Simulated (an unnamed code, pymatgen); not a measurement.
## Sc3VN: diffraction from a script

Aim: the powder lines of Sc3VN, from the structure by a short script. The structure is made up (other elements in a known structure type) and was relaxed with DFT (PBEsol) in that symmetry; it need not be stable.

Library: pymatgen 2026.9.24; kinematic powder X-ray diffraction, neutral independent atoms without anomalous dispersion, Lorentz-polarisation factor of an unpolarised beam without monochromator. For the neutron runs: kinematic powder neutron diffraction, constant wavelength, bound coherent scattering lengths of natural elements, Lorentz factor 1/(sin² θ cos θ), nuclear scattering alone. For the neutron runs: kinematic powder neutron diffraction, constant wavelength, bound coherent scattering lengths of natural elements

## Run 1: Mo Kα1 X-rays, λ = 0.7093 Å

run.py:

```python
from pymatgen.analysis.diffraction.xrd import XRDCalculator
from pymatgen.core import Lattice, Structure

s = Structure.from_spacegroup(
    "Pm-3m", Lattice.cubic(4.39416),
    ["V", "Sc", "N"],
    [[0, 0, 0],
     [0.5, 0.5, 0],
     [0.5, 0.5, 0.5]], tol=1e-3)
print(s.composition.formula, "|", len(s), "sites | density %.3f g/cm^3" % s.density)
calc = XRDCalculator(wavelength="MoKa1")
pat = calc.get_pattern(s, two_theta_range=(2, 60))
print("2theta      d       I   hkl x multiplicity")
for tt, d, i, hkls in zip(pat.x, pat.d_hkls, pat.y, pat.hkls):
    if i >= 0.1:
        print("%7.3f %7.4f %7.2f  " % (tt, d, i) + " ".join("(" + " ".join(map(str, h["hkl"])) + ")x%d" % h["multiplicity"] for h in hkls))
```

```console
$ python run.py
```

```text
Sc3 V1 N1 | 5 sites | density 3.911 g/cm^3
2theta      d       I   hkl x multiplicity
  9.259  4.3942    1.02  (1 0 0)x6
 13.108  3.1071    3.47  (1 1 0)x12
 16.072  2.5370  100.00  (1 1 1)x8
 18.579  2.1971   65.85  (2 0 0)x6
 20.794  1.9651    0.22  (2 1 0)x24
 22.805  1.7939    1.12  (2 1 1)x24
 26.392  1.5536   43.21  (2 2 0)x12
 29.574  1.3896    0.41  (3 1 0)x24
 31.053  1.3249   39.34  (3 1 1)x24
 32.471  1.2685   14.04  (2 2 2)x8
 35.154  1.1744    0.41  (3 2 1)x48
 37.669  1.0985    6.06  (4 0 0)x6
 40.049  1.0357    0.18  (3 3 0)x12 (4 1 1)x24
 41.195  1.0081   13.79  (3 3 1)x24
 42.316  0.9826   15.48  (4 2 0)x24
 46.581  0.8970   10.72  (4 2 2)x24
 48.603  0.8618    0.16  (5 1 0)x24 (4 3 1)x48
 49.591  0.8457    9.08  (5 1 1)x24 (3 3 3)x8
 54.331  0.7768    3.10  (4 4 0)x12
 57.042  0.7427    8.51  (5 3 1)x48
 57.928  0.7324    6.33  (6 0 0)x6 (4 4 2)x24
```

Time and hardware: 1.7 s on 4 threads of Arm Neoverse V1, on a shared host, peak memory 0.18 GiB.

21 lines are printed; the strongest is 111 at 16.07° (d = 2.537 Å).

## Run 2: neutrons of λ = 2.52 Å

run.py:

```python
from pymatgen.analysis.diffraction.neutron import NDCalculator
from pymatgen.core import Lattice, Structure

s = Structure.from_spacegroup(
    "Pm-3m", Lattice.cubic(4.39416),
    ["V", "Sc", "N"],
    [[0, 0, 0],
     [0.5, 0.5, 0],
     [0.5, 0.5, 0.5]], tol=1e-3)
print(s.composition.formula, "|", len(s), "sites | density %.3f g/cm^3" % s.density)
calc = NDCalculator(wavelength=2.52)
pat = calc.get_pattern(s, two_theta_range=(5, 120))
rows = sorted(zip(pat.y, pat.x, pat.d_hkls, pat.hkls), key=lambda r: -r[0])[:25]
print("the strongest lines\n     I   2theta       d  hkl")
for i, tt, d, hkls in rows:
    print("%6.1f %8.3f %7.4f  " % (i, tt, d) + " ".join("(" + " ".join(map(str, h["hkl"])) + ")x%d" % h["multiplicity"] for h in hkls))
```

```console
$ python run.py
```

```text
Sc3 V1 N1 | 5 sites | density 3.911 g/cm^3
the strongest lines
     I   2theta       d  hkl
 100.0  108.394  1.5536  (2 2 0)x12
  71.4   69.988  2.1971  (2 0 0)x6
  58.9  118.685  1.4647  (3 0 0)x6 (2 2 1)x24
  56.4   33.326  4.3942  (1 0 0)x6
  56.3   79.760  1.9651  (2 1 0)x24
  41.9   59.558  2.5370  (1 1 1)x8
   1.3   47.847  3.1071  (1 1 0)x12
   1.1   89.236  1.7939  (2 1 1)x24
```

Time and hardware: 1.6 s on 4 threads of Arm Neoverse V1 (shared host), peak memory 0.18 GiB.

8 lines are printed; the strongest is 220 at 108.39° (d = 1.554 Å).

## Run 3

Changes to run.py:

```diff
@@ -1 +1 @@
-from pymatgen.analysis.diffraction.neutron import NDCalculator
+from pymatgen.analysis.diffraction.xrd import XRDCalculator
@@ -11,2 +11,2 @@
-calc = NDCalculator(wavelength=2.52)
-pat = calc.get_pattern(s, two_theta_range=(5, 120))
+calc = XRDCalculator(wavelength=1, debye_waller_factors={"V": -2.0, "Sc": -2.0, "N": -2.0})
+pat = calc.get_pattern(s, two_theta_range=(2, 75))
```

```console
$ python run.py
```

```text
Sc3 V1 N1 | 5 sites | density 3.911 g/cm^3
the strongest lines
     I   2theta       d  hkl
 100.0   22.733  2.5370  (1 1 1)x8
  68.7   26.309  2.1971  (2 0 0)x6
  55.6   44.344  1.3249  (3 1 1)x24
  53.5   37.548  1.5536  (2 2 0)x12
  33.2   61.178  0.9826  (4 2 0)x24
  28.1   59.470  1.0081  (3 3 1)x24
  28.1   67.758  0.8970  (4 2 2)x24
  28.0   72.492  0.8457  (5 1 1)x24 (3 3 3)x8
  20.7   46.429  1.2685  (2 2 2)x8
  10.7   54.149  1.0985  (4 0 0)x6
   3.3   18.521  3.1071  (1 1 0)x12
   1.3   32.368  1.7939  (2 1 1)x24
   0.9   13.067  4.3942  (1 0 0)x6
   0.7   50.397  1.1744  (3 2 1)x48
   0.6   42.179  1.3896  (3 1 0)x24
   0.5   70.930  0.8618  (5 1 0)x24 (4 3 1)x48
   0.4   57.732  1.0357  (3 3 0)x12 (4 1 1)x24
   0.2   29.480  1.9651  (2 1 0)x24
   0.2   64.513  0.9368  (3 3 2)x24
   0.1   39.920  1.4647  (3 0 0)x6 (2 2 1)x24
   0.0   55.959  1.0657  (4 1 0)x24 (3 2 2)x24
   0.0   62.858  0.9589  (4 2 1)x48
   0.0   48.443  1.2187  (3 2 0)x24
   0.0   69.352  0.8788  (5 0 0)x6 (4 3 0)x24
```

Time and hardware: 1.7 s on 4 threads of Arm Neoverse V1 (shared host), peak memory 0.18 GiB.

What went wrong?

The fault: negative Debye-Waller factor. A negative B lifts high-angle lines and has no physical meaning; in a refinement it flags absorption or a wrong atom type. This output isn't the pattern of the compound under the conditions meant.

## Run 4: neutrons of λ = 2.52 Å

Contents of run.py:

```python
from pymatgen.analysis.diffraction.neutron import NDCalculator
from pymatgen.core import Lattice, Structure

s = Structure.from_spacegroup(
    "Pm-3m", Lattice.cubic(4.39416),
    [{"V": 0.5, "Ta": 0.5}, "Sc", "N"],
    [[0, 0, 0],
     [0.5, 0.5, 0],
     [0.5, 0.5, 0.5]], tol=1e-3)
print(s.composition.formula, "|", len(s), "sites | density %.3f g/cm^3" % s.density)
calc = NDCalculator(wavelength=2.52)
pat = calc.get_pattern(s, two_theta_range=(5, 120))
rows = sorted(zip(pat.y, pat.x, pat.d_hkls, pat.hkls), key=lambda r: -r[0])[:25]
print("the strongest lines\n     I   2theta       d  hkl")
for i, tt, d, hkls in rows:
    print("%6.1f %8.3f %7.4f  " % (i, tt, d) + " ".join("(" + " ".join(map(str, h["hkl"])) + ")x%d" % h["multiplicity"] for h in hkls))
```

```console
$ python run.py
```

```text
Sc3 Ta0.5 V0.5 N1 | 5 sites | density 5.183 g/cm^3
the strongest lines
     I   2theta       d  hkl
 100.0  108.394  1.5536  (2 2 0)x12
  71.4   69.988  2.1971  (2 0 0)x6
  46.3   59.558  2.5370  (1 1 1)x8
  35.2  118.685  1.4647  (3 0 0)x6 (2 2 1)x24
  33.7   33.326  4.3942  (1 0 0)x6
  33.7   79.760  1.9651  (2 1 0)x24
   0.0   47.847  3.1071  (1 1 0)x12
   0.0   89.236  1.7939  (2 1 1)x24
```

Time and hardware: 1.6 s on 4 threads of Arm Neoverse V1 (shared host), peak memory 0.18 GiB.

8 lines are printed; the strongest is 220 at 108.39° (d = 1.554 Å), with Ta in place of V, at the fixed cell, x = 0.5.

**Reading.** The cell of run 1 is cubic, Pm-3m. In the true structure no condition holds for general hkl: the lattice is primitive. The space group sets no further condition on zones or rows. Absences alone leave P23, Pm-3, P432, P-43m and Pm-3m; intensities must choose among them.

[Logs are printed without paths, hosts, clocks, repeated set-up lines and the standing remarks that a program may print on its own settings, such as how far it seeks lower states.]

[A formula made up here can match a known compound.]
